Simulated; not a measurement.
# (AgCl)3(AgBr)1 [001] superlattice, started as rocksalt type: phonons and vibrational spectra, part 2 of 3

How does (AgCl)3(AgBr)1 [001] superlattice, started as rocksalt type vibrate, and is this structure a minimum?

DFT PBEsol, scalar-relativistic, plane waves, PAW.

So far: The starting structure; Bringing the structure to rest. The relaxed cell has a = 3.906, c = 10.962 Å (conventional setting).

The structure was built from a prototype and need not be the compound's stable phase.

### Step 3. Relaxing to small forces for the phonons

Phonons need a cell at rest on their own settings, so the relaxation is repeated with tight tolerances on forces and stress, using the mesh and the filling of the phonon run that follows.

Input file input.yaml:

```yaml
crystal:
  lattice:
    - [2.7618910109, 2.7618910109, 0.0]
    - [-2.7618910109, 2.7618910109, 0.0]
    - [0.0, 0.0, 10.9624812242]
  atoms:
    - { symbol: Ag, position: [0.0, 0.0, 0.0061117754] }
    - { symbol: Ag, position: [0.5, 0.5, 0.25] }
    - { symbol: Ag, position: [0.0, 0.0, 0.4938882246] }
    - { symbol: Ag, position: [0.5, 0.5, 0.75] }
    - { symbol: Br, position: [0.0, 0.0, 0.75] }
    - { symbol: Cl, position: [0.5, 0.5, 0.005162205] }
    - { symbol: Cl, position: [0.0, 0.0, 0.25] }
    - { symbol: Cl, position: [0.5, 0.5, 0.494837795] }
kpoints:
  mp_grid: { grid: [8, 8, 4] }
hamiltonian:
  xc: pbesol
scf:
  occupations: { method: fixed }
output:
  forces: true
  stress: true
  eigenvalues: true
relax:
  adjacent_minimum: "off"
  f_tol: 0.001
  max_steps: 60
  cell: { stress_tol: 0.01 }
```

The run is started by

```bash
> dft run input.yaml --threads 4 --pin off --max-ram 14336MiB --backend cpu --events-out ev --progress --plain --runs-dir out
```

Numbers of over 12 decimals in the logs are rounded to 6 here.

Log:

```text
[...]
Crystal: 8 atoms, lattice volume = 167.245 Å³
Basis set: ecut = 420 eV, 3325 PW (Γ), exchange–correlation on 54×54×150 points (8 copies of the dense FFT grid, shifted against one another)
Bands: 63, of which v1, the nominal top of the filled ones, is band 52 counted from 1 (51 counted from 0)
Symmetry: 16 space group operations
[...]
k-points: 45 of 256
[...]
- [2.763522, 2.763522, 0.0]
    - [-2.763522, 2.763522, 0.0]
    - [0.0, 0.0, 10.955616]
  atoms:
    - { symbol: Ag, position: [0, 0, 0.00622261] }
    - { symbol: Ag, position: [0.5, 0.5, 0.250000] }
    - { symbol: Ag, position: [0, 0, 0.493777] }
    - { symbol: Ag, position: [0.5, 0.5, 0.75] }
    - { symbol: Br, position: [0, 0, 0.75] }
    - { symbol: Cl, position: [0.5, 0.5, 0.00526956] }
    - { symbol: Cl, position: [0, 0, 0.250000] }
    - { symbol: Cl, position: [0.5, 0.5, 0.494730] }
[key lines of the parts left out:]
SCF converged after 6 iterations
Free energy (F): -36010.637695 eV
Fermi energy:    9.066085 eV
P = ⅓ Tr σ = 0.0007 GPa (0.007 kbar)
```

Wall time 30 s (4 threads of Arm Neoverse V2, shared host); peak memory 0.73 GiB; 1.9 min of CPU time.

Little changed from the start: no atom moved by 0.005 Å and no cell edge by 0.1 %.

This step gave:

```
pressure           : 7.05e-4 GPa
gap on the k-mesh  : 0.4269 eV
volume per atom    : 20.92 Å³
direct gap on mesh : 2.205 eV
```

The largest force component left is 0.95 meV/Å and the pressure is 0.001 GPa, within the tolerances set. The cell now holds 20.92 Å³/atom.

### Step 4. Linear response at the zone centre

The zone centre is the only wavevector solved here; it holds the modes that light can see, as far as symmetry allows. The response to a homogeneous field gives the Born charges and the dielectric tensor, and its change with displacement the Raman tensors.

Input file input.yaml:

```yaml
crystal:
  lattice:
    - [2.7635219839, 2.7635219839, 0.0]
    - [-2.7635219839, 2.7635219839, 0.0]
    - [0.0, 0.0, 10.9556161161]
  atoms:
    - { symbol: Ag, position: [0.0, 0.0, 0.0062226078] }
    - { symbol: Ag, position: [0.5, 0.5, 0.25] }
    - { symbol: Ag, position: [0.0, 0.0, 0.4937773922] }
    - { symbol: Ag, position: [0.5, 0.5, 0.75] }
    - { symbol: Br, position: [0.0, 0.0, 0.75] }
    - { symbol: Cl, position: [0.5, 0.5, 0.0052695595] }
    - { symbol: Cl, position: [0.0, 0.0, 0.25] }
    - { symbol: Cl, position: [0.5, 0.5, 0.4947304405] }
kpoints:
  mp_grid: { grid: [8, 8, 4] }
hamiltonian:
  xc: pbesol
scf:
  occupations: { method: fixed }
output:
  eigenvalues: true
phonons:
  method: dfpt
  dielectric: true
  rigid_motions: translations
  raman: true
```

Log:

```text
[...]
Crystal: 8 atoms, lattice volume = 167.337 Å³
Basis set: ecut = 420 eV, 3325 PW (Γ), exchange–correlation on 54×54×160 points (8 copies of the dense FFT grid, shifted against one another)
Bands: 63, of which v1, the nominal top of the filled ones, is band 52 counted from 1 (51 counted from 0)
Symmetry: 16 space group operations
k-points: 78 of 256 (irreducible under 2 space group operations, time reversal used)
[...]
SCF iter   1: F=—  HF=-36010.667385 eV  |F-HF|=—  |Δ(HF+E_count)|=         —  Δρ=7.50e-3  dr2=9.99e-2  ethr=1.77e-3  ⟨swp⟩=5.3  Hψ=14806  notcnv=0  defer=670
[...]
SCF iter  10: F=-36010.637695 eV  HF=-36010.637695 eV  |F-HF|=7.28e-12  |Δ(HF+E_count)|=  2.91e-11  Δρ=8.67e-8  dr2=2.89e-11  ethr=1.00e-12  ⟨swp⟩=13.6  Hψ=32614  notcnv=0
SCF 1 converged in 10 iterations: F = -36010.637695 eV  dr2 = 2.89e-11
[...]
DFPT response loops at Γ: preconditioner auto → Resta (q_TF=auto, 2.520 Å⁻¹)  ε∞=11.9 (no band partly filled); β = 1.00, the filter's whole step (`scf.mixing.beta` (0.50) is not read by the response loops at its default; to damp them type it under 1.00, their step now; it binds the ground state too); Broyden in place of MSR1
── the response to a field inside a basis, on 14×14×6 k-points: an SCF that follows is theirs, and a resumed run solves both again ──
Bands: 53, of which v1, the nominal top of the filled ones, is band 52 counted from 1 (51 counted from 0)
k-points: 84 of 1176
[...]
Eigensolver: Dense (84 Hₖ)
SCF iter   1: F=—  HF=-36010.292375 eV  |F-HF|=—  |Δ(HF+E_count)|=         —  Δρ=9.72e-4  dr2=5.49e-4  ethr=1.00e-1
[...]
SCF iter   8: F=-36010.292514 eV  HF=-36010.292514 eV  |F-HF|=0.00e0  |Δ(HF+E_count)|=  7.28e-11  Δρ=1.39e-7  dr2=4.63e-11  ethr=1.20e-12
SCF 1 converged in 8 iterations: F = -36010.292514 eV  dr2 = 4.63e-11
[...]
SCF converged after 10 iterations
Free energy (F): -36010.637695 eV
[...]
Internal energy: -36010.637695 eV  (E = F + TS)
E sigma→0 (E₀):  -36010.637695 eV
Fermi energy:    9.066088 eV
[...]
--- Band table (eV; the first three rows and the last of 78) ---
  k-point 0: bands = [... 48 lower, 6.9495, 6.9495, 7.2758, 7.2883, 9.4930, 10.7334, 12.1436, 12.4074, ... 7 higher]
  k-point 1: bands = [... 48 lower, 6.9028, 6.9028, 7.2273, 7.2501, 9.8167, 10.8767, 11.6305, 12.0521, ... 7 higher]
  k-point 2: bands = [... 48 lower, 6.8817, 7.0583, 7.0911, 7.1865, 10.5326, 10.7556, 11.2044, 11.5511, ... 7 higher]
  k-point 77: bands = [... 48 lower, 6.8499, 7.1789, 7.2062, 7.2700, 11.1372, 11.6436, 11.8080, 11.8249, ... 7 higher]
--- Phonons (Γ-DFPT): 12 representative perturbations + reference, on 78 of 256 k-points (Σ response iterations 42) ---
  k mesh reduced under 2 symmetry operations, with k and −k counted as one. Each operation leaves every solved perturbation unchanged. A smaller set is not considered because the run solves the response to a homogeneous field
  ASR residual: 8.373e-5 → 0.000e0 eV/Å²; symmetrization residual: 1.001e-5 eV/Å²
  ASR residual per site (eV/Å²): 2.79e-5 1.82e-5 2.79e-5 4.75e-6 8.37e-5 3.41e-6 7.52e-5 3.41e-6
  Γ frequencies (cm⁻¹): 0.00 0.00 0.00 21.94 21.94 22.69 22.69 30.22 30.22 46.27 76.57 90.66 99.70 99.70 105.14 119.32 119.32 124.67 124.67 138.39 138.39 146.15 163.39 193.02
  ε∞ (high-frequency dielectric tensor):
        5.764629     0.000000     0.000000
        0.000000     5.764629     0.000000
        0.000000     0.000000     5.802706
  ε⁰ (static dielectric tensor: ions relaxed, cell fixed):
       14.219347    -0.000000    -0.000000
       -0.000000    14.219347     0.000000
       -0.000000     0.000000    12.345589
  ε⁰ − ε∞ (ionic part):
        8.454718    -0.000000    -0.000000
       -0.000000     8.454718     0.000000
       -0.000000     0.000000     6.542883
  softest optical mode at Γ: 21.94 cm⁻¹; the repairs (sum rule, projections) moved no ω² at Γ by more than (1.56 cm⁻¹)²
  Born effective charges Z* (e; rows j = field, columns β = displacement):
    site 0:
         1.43897    0.00000   -0.00000
        -0.00000    1.43897    0.00000
         0.00000    0.00000    1.44298
    site 1:
         1.41798    0.00000    0.00000
        -0.00000    1.41798    0.00000
         0.00000    0.00000    1.47642
    site 2:
         1.43897    0.00000    0.00000
        -0.00000    1.43897   -0.00000
        -0.00000   -0.00000    1.44298
    site 3:
         1.45689    0.00000    0.00000
        -0.00000    1.45689    0.00000
         0.00000    0.00000    1.36614
    site 4:
        -1.37664    0.00000    0.00000
         0.00000   -1.37664    0.00000
         0.00000    0.00000   -1.20336
    site 5:
        -1.47884   -0.00000    0.00000
        -0.00000   -1.47884    0.00000
         0.00000   -0.00000   -1.52218
    site 6:
        -1.41850    0.00000    0.00000
         0.00000   -1.41850    0.00000
         0.00000    0.00000   -1.48080
    site 7:
        -1.47884   -0.00000    0.00000
        -0.00000   -1.47884   -0.00000
         0.00000    0.00000   -1.52218
  Z* charge neutrality: 3.858e-2 e pre-enforcement
  solved inside a basis spanned on kpoints, on 14×14×6 k-points: ε∞ is read to err by 2.7e-2, Z* by 2.7e-2 e (field_mesh: kpoints solves on kpoints); Z* is corrected for what the basis lacks
  Raman tensors (in the event stream and the table raman_tensors.tsv): an entry may err by 1.7e-1 Å², one of the second-order susceptibility by 1.0e-18 pm/V (basis, points and sum rule); their sum over the sites missed zero by 5.551e-17 Å² ahead of its enforcement
  optical modes at Γ without the LO–TO term, one row a degenerate level:
      ω (cm⁻¹)  modes    IR ((D/Å)²/amu)  static Raman (Å⁴/amu)  depolarisation
         21.94      2             0.0074                 0.0000               —
         22.69      2             0.0000                 0.0112           0.750
         30.22      2             0.0203                 0.0000               —
         46.27      1             0.0762                 0.0000               —
         76.57      1             0.3856                 0.0000               —
         90.66      1             0.0000                 0.0378           0.500
         99.70      2            12.6335                 0.0000               —
        105.14      1             2.8508                 0.0000               —
        119.32      2             0.0000                 0.4549           0.750
        124.67      2             0.2772                 0.0000               —
        138.39      2             0.0076                 0.0000               —
        146.15      1             3.2741                 0.0000               —
        163.39      1             0.0000                 0.0460           0.738
        193.02      1             0.0303                 0.0000               —
  optical modes at Γ + LO–TO along q̂ = [1.0000, 0.0000, 0.0000]:
      ω (cm⁻¹)  modes    IR ((D/Å)²/amu)  static Raman (Å⁴/amu)  depolarisation
         21.94      1             0.0037                 0.0000               —
         22.01      1             0.0006                 0.0000               —
         22.69      2             0.0000                 0.0112           0.750
         30.22      1             0.0101                 0.0000               —
         30.37      1             0.0016                 0.0000               —
         46.27      1             0.0762                 0.0000               —
         76.57      1             0.3856                 0.0000               —
         90.66      1             0.0000                 0.0378           0.500
         99.70      1             6.3167                 0.0000               —
        105.14      1             2.8508                 0.0000               —
        119.32      2             0.0000                 0.4549           0.750
        123.89      1             0.0523                 0.0000               —
        124.67      1             0.1386                 0.0000               —
        138.34      1             0.0104                 0.0000               —
        138.39      1             0.0038                 0.0000               —
        146.15      1             3.2741                 0.0000               —
        156.36      1             6.4082                 0.0000               —
        163.39      1             0.0000                 0.0460           0.738
        193.02      1             0.0303                 0.0000               —
  optical modes at Γ + LO–TO along q̂ = [0.0000, 1.0000, 0.0000]:
      ω (cm⁻¹)  modes    IR ((D/Å)²/amu)  static Raman (Å⁴/amu)  depolarisation
         21.94      1             0.0037                 0.0000               —
         22.01      1             0.0006                 0.0000               —
         22.69      2             0.0000                 0.0112           0.750
         30.22      1             0.0101                 0.0000               —
         30.37      1             0.0016                 0.0000               —
         46.27      1             0.0762                 0.0000               —
         76.57      1             0.3856                 0.0000               —
         90.66      1             0.0000                 0.0378           0.500
         99.70      1             6.3167                 0.0000               —
        105.14      1             2.8508                 0.0000               —
        119.32      2             0.0000                 0.4549           0.750
        123.89      1             0.0523                 0.0000               —
        124.67      1             0.1386                 0.0000               —
        138.34      1             0.0104                 0.0000               —
        138.39      1             0.0038                 0.0000               —
        146.15      1             3.2741                 0.0000               —
        156.36      1             6.4082                 0.0000               —
        163.39      1             0.0000                 0.0460           0.738
        193.02      1             0.0303                 0.0000               —
  optical modes at Γ + LO–TO along q̂ = [0.0000, 0.0000, 1.0000]:
      ω (cm⁻¹)  modes    IR ((D/Å)²/amu)  static Raman (Å⁴/amu)  depolarisation
         21.94      2             0.0074                 0.0000               —
         22.69      2             0.0000                 0.0112           0.750
         30.22      2             0.0203                 0.0000               —
         47.04      1             0.0141                 0.0000               —
         78.58      1             0.0505                 0.0000               —
         90.66      1             0.0000                 0.0378           0.500
         99.70      2            12.6335                 0.0000               —
        119.32      2             0.0000                 0.4549           0.750
        119.71      1             0.6132                 0.0000               —
        124.67      2             0.2772                 0.0000               —
        138.39      2             0.0076                 0.0000               —
        163.39      1             0.0000                 0.0460           0.738
        178.89      1             5.5792                 0.0000               —
        193.63      1             0.3601                 0.0000               —
```

Elapsed: 28 min, on 4 threads; peak memory 4.2 GiB; 1.8 h of CPU time.

This step gave:

```
sum-rule residual before enforcement                    : 8.37e-5 eV/Å²
miss of the charge sum rule                             : 0.03858 e
estimated error of the dielectric tensor                : 0.02670
estimated error of the Born charges                     : 0.02726 e
point group                                             : 4/mmm
highest optical mode at the zone centre (no LO-TO term) : 193.0 cm⁻¹
lowest optical zone-centre mode                         : 21.94 cm⁻¹
mean high-frequency dielectric constant                 : 5.777
largest Born charge (third of the trace)                : -1.493 e
mean static dielectric constant                         : 13.59
top of the zone-centre spectrum with the field          : 193.6 cm⁻¹
```

Without the LO-TO term. Patterns of degenerate modes are one choice out of their space. Modes at Γ, with each element's share of the kinetic energy:

| mode | frequency (cm⁻¹) | symmetry | Ag % | Br % | Cl % |
| --- | --- | --- | --- | --- | --- |
| 1 | 0.0 | acoustic | 70 | 13 | 17 |
| 2 | 0.0 | acoustic | 70 | 13 | 17 |
| 3 | 0.0 | acoustic | 70 | 13 | 17 |
| 4 | 21.9 | Eu | 72 | 20 | 8 |
| 5 | 21.9 | Eu | 72 | 20 | 8 |
| 6 | 22.7 | Eg | 85 | 0 | 15 |
| 7 | 22.7 | Eg | 85 | 0 | 15 |
| 8 | 30.2 | Eu | 84 | 5 | 10 |
| 9 | 30.2 | Eu | 84 | 5 | 10 |
| 10 | 46.3 | A2u | 87 | 8 | 5 |
| 11 | 76.6 | A2u | 93 | 0 | 7 |
| 12 | 90.7 | A1g | 98 | 0 | 2 |
| 13 | 99.7 | Eu | 25 | 3 | 71 |
| 14 | 99.7 | Eu | 25 | 3 | 71 |
| 15 | 105.1 | A2u | 29 | 61 | 11 |
| 16 | 119.3 | Eg | 15 | 0 | 85 |
| 17 | 119.3 | Eg | 15 | 0 | 85 |
| 18 | 124.7 | Eu | 32 | 43 | 26 |
| 19 | 124.7 | Eu | 32 | 43 | 26 |
| 20 | 138.4 | Eu | 17 | 15 | 68 |
| 21 | 138.4 | Eu | 17 | 15 | 68 |
| 22 | 146.2 | A2u | 13 | 17 | 70 |
| 23 | 163.4 | A1g | 2 | 0 | 98 |
| 24 | 193.0 | A2u | 9 | 2 | 90 |

Displacements in mode 5 (21.9 cm⁻¹), the largest set to 1:
```
Ag1  0.14  0.02  0.00
Ag2  1.00  0.16  0.00
Ag3  0.14  0.02  0.00
Ag4 -0.96 -0.15  0.00
Br5 -0.86 -0.14  0.00
Cl6  0.09  0.01  0.00
Cl7  0.79  0.13  0.00
Cl8  0.09  0.01  0.00
```

Displacements in mode 7 (22.7 cm⁻¹), the largest set to 1:
```
Ag1 -0.82 -1.00  0.00
Ag2  0.00  0.00  0.00
Ag3  0.82  1.00  0.00
Ag4  0.00  0.00  0.00
Br5  0.00  0.00  0.00
Cl6 -0.61 -0.75  0.00
Cl7  0.00  0.00  0.00
Cl8  0.61  0.75  0.00
```

Optical modes at the zone centre, without and with the macroscopic field of the longitudinal modes; each column is sorted by frequency, so a row need not hold one and the same mode. Modes with and without the field, by row:

| rank among optical modes | no field (cm⁻¹) | q along (1, 0, 0) (cm⁻¹) | q along (0, 0, 1) (cm⁻¹) |
| --- | --- | --- | --- |
| 1 | 21.9 | 21.9 | 21.9 |
| 2 | 21.9 | 22 | 21.9 |
| 3 | 22.7 | 22.7 | 22.7 |
| 4 | 22.7 | 22.7 | 22.7 |
| 5 | 30.2 | 30.2 | 30.2 |
| 6 | 30.2 | 30.4 | 30.2 |
| 7 | 46.3 | 46.3 | 47 |
| 8 | 76.6 | 76.6 | 78.6 |
| 9 | 90.7 | 90.7 | 90.7 |
| 10 | 99.7 | 99.7 | 99.7 |
| 11 | 99.7 | 105.1 | 99.7 |
| 12 | 105.1 | 119.3 | 119.3 |
| 13 | 119.3 | 119.3 | 119.3 |
| 14 | 119.3 | 123.9 | 119.7 |
| 15 | 124.7 | 124.7 | 124.7 |
| 16 | 124.7 | 138.3 | 124.7 |
| 17 | 138.4 | 138.4 | 138.4 |
| 18 | 138.4 | 146.2 | 138.4 |
| 19 | 146.2 | 156.4 | 163.4 |
| 20 | 163.4 | 163.4 | 178.9 |
| 21 | 193 | 193 | 193.6 |

Born charge (rows field, columns displacement) (e), principal values of the symmetric part by kind of site:

| atom | atoms with these values | low | middle | high | mean |
| --- | --- | --- | --- | --- | --- |
| Ag1 | 2 | 1.44 | 1.44 | 1.44 | 1.44 |
| Ag2 | 1 | 1.42 | 1.42 | 1.48 | 1.44 |
| Ag4 | 1 | 1.37 | 1.46 | 1.46 | 1.43 |
| Br5 | 1 | -1.38 | -1.38 | -1.20 | -1.32 |
| Cl6 | 2 | -1.52 | -1.48 | -1.48 | -1.49 |
| Cl7 | 1 | -1.48 | -1.42 | -1.42 | -1.44 |

In full for Ag2:

```
1.42 0.00 0.00
0.00 1.42 0.00
0.00 0.00 1.48
```

High-frequency dielectric tensor:

```
5.76 0.00 0.00
0.00 5.76 0.00
0.00 0.00 5.80
```

Static dielectric tensor (ions relaxed, fixed cell):

```
14.22  0.00  0.00
 0.00 14.22  0.00
 0.00  0.00 12.35
```

[end of part 2 of 3]

[Logs are printed without paths, hosts, clocks, repeated set-up lines and the standing remarks that a program may print on its own settings, such as how far it seeks lower states.]

[Hosts, paths, dates, database ids (printed as entryN), source tags and the programs' standing remarks are cut or masked in the printed files.]
